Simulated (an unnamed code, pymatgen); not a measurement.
# Powder indexing, worked

Radiation: X-rays of λ = 0.2475 Å. One phase. It contains Ba, Cu and Ti. Its calculated density is 5.62 g/cm³.

The pattern is calculated, not measured: kinematic powder X-ray diffraction, neutral independent atoms without anomalous dispersion, Lorentz-polarisation factor of an unpolarised beam without monochromator (pymatgen; isotropic B of 0.52 Å² (Ba), 0.71 Å² (Cu) and 0.93 Å² (Ti)). Listed are lines of intensity 2 or more between 0° and 11°.

| 2θ (°) | I |
| --- | --- |
| 2.804 | 3.4 |
| 3.396 | 28.6 |
| 4.375 | 10.8 |
| 5.197 | 100.0 |
| 5.222 | 86.5 |
| 5.609 | 14.2 |
| 6.188 | 72.2 |
| 7.060 | 9.7 |
| 7.115 | 4.0 |
| 7.666 | 9.2 |
| 8.100 | 48.0 |
| 8.356 | 18.4 |
| 8.756 | 24.9 |
| 9.394 | 2.3 |
| 9.490 | 35.6 |
| 9.792 | 2.1 |
| 9.858 | 8.8 |
| 10.187 | 27.3 |
| 10.200 | 11.3 |
| 10.404 | 9.2 |

**Task.** Index the lines, give the cell and say what the absences tell of the space group.

The lines index on tetragonal axes, where 1/d² = (h² + k²)/a² + l²/c². Least squares over the listed lines gives 1/a² = 0.047563 and 1/c² = 0.009770 Å⁻².

```
2θ (°)  1/d² obs  hkl  1/d² calc
 2.804   0.03909  002    0.03908
 3.396   0.05733  101    0.05733
 4.375   0.09514  110    0.09513
 5.197   0.13422  112    0.13421
 5.222   0.13551  103    0.13549
 5.609   0.15632  004    0.15632
 6.188   0.19023  200    0.19025
 7.060   0.24755  211    0.24758
 7.115   0.25142  114    0.25145
 7.666   0.29181  105    0.29181
 8.100   0.32572  213    0.32574
 8.356   0.34660  204    0.34657
 8.756   0.38051  220    0.38050
 9.394   0.43786  301    0.43784
 9.490   0.44683  116    0.44685
 9.792   0.47565  310    0.47563
 9.858   0.48207  215    0.48206
10.187   0.51470  312    0.51471
10.200   0.51601  303    0.51600
10.404   0.53680  224    0.53682
```

Cell: a = 4.585 Å, c = 10.117 Å; volume 212.7 Å³.

All indices obey h+k+l=2n, so the lattice is body-centred (I). The space group sets no further condition on zones or rows. Absences alone leave I4, I-4, I4/m, I422, I4mm, I-4m2, I-42m and I4/mmm; intensities must choose among them.

The cell's mass is ρV/1.6605 = 720 u, which 2 × BaTi2Cu2 (360.15 u each) matches.

The pattern was computed from this structure, BaTi2Cu2, I4/mmm (no. 139):

| site | atom | x | y | z |
| --- | --- | --- | --- | --- |
| 2a | Ba | 0 | 0 | 0 |
| 4d | Cu | 1/2 | 0 | 1/4 |
| 4e | Ti | 0 | 0 | 0.3472 |

The structure is made up (other elements in a known structure type) and was relaxed with DFT (PBEsol) in that symmetry; it need not be stable.

Wall times of the underlying runs (BaTi2Cu2), all on 4 threads of Arm Neoverse V2, shared host:

| program | run | level | atoms | k-mesh | cutoff | wall time |
| --- | --- | --- | --- | --- | --- | --- |
| pymatgen | X-ray powder pattern | – | – | – | – | 1.2 s |
| unnamed code | cell relaxation | PBEsol, spin-polarised | 5 | 9×9×9 | 420 eV | 2.2 min |

[Logs are printed without paths, hosts, clocks, repeated set-up lines and the standing remarks that a program may print on its own settings, such as how far it seeks lower states.]

[A formula made up here can match a known compound.]
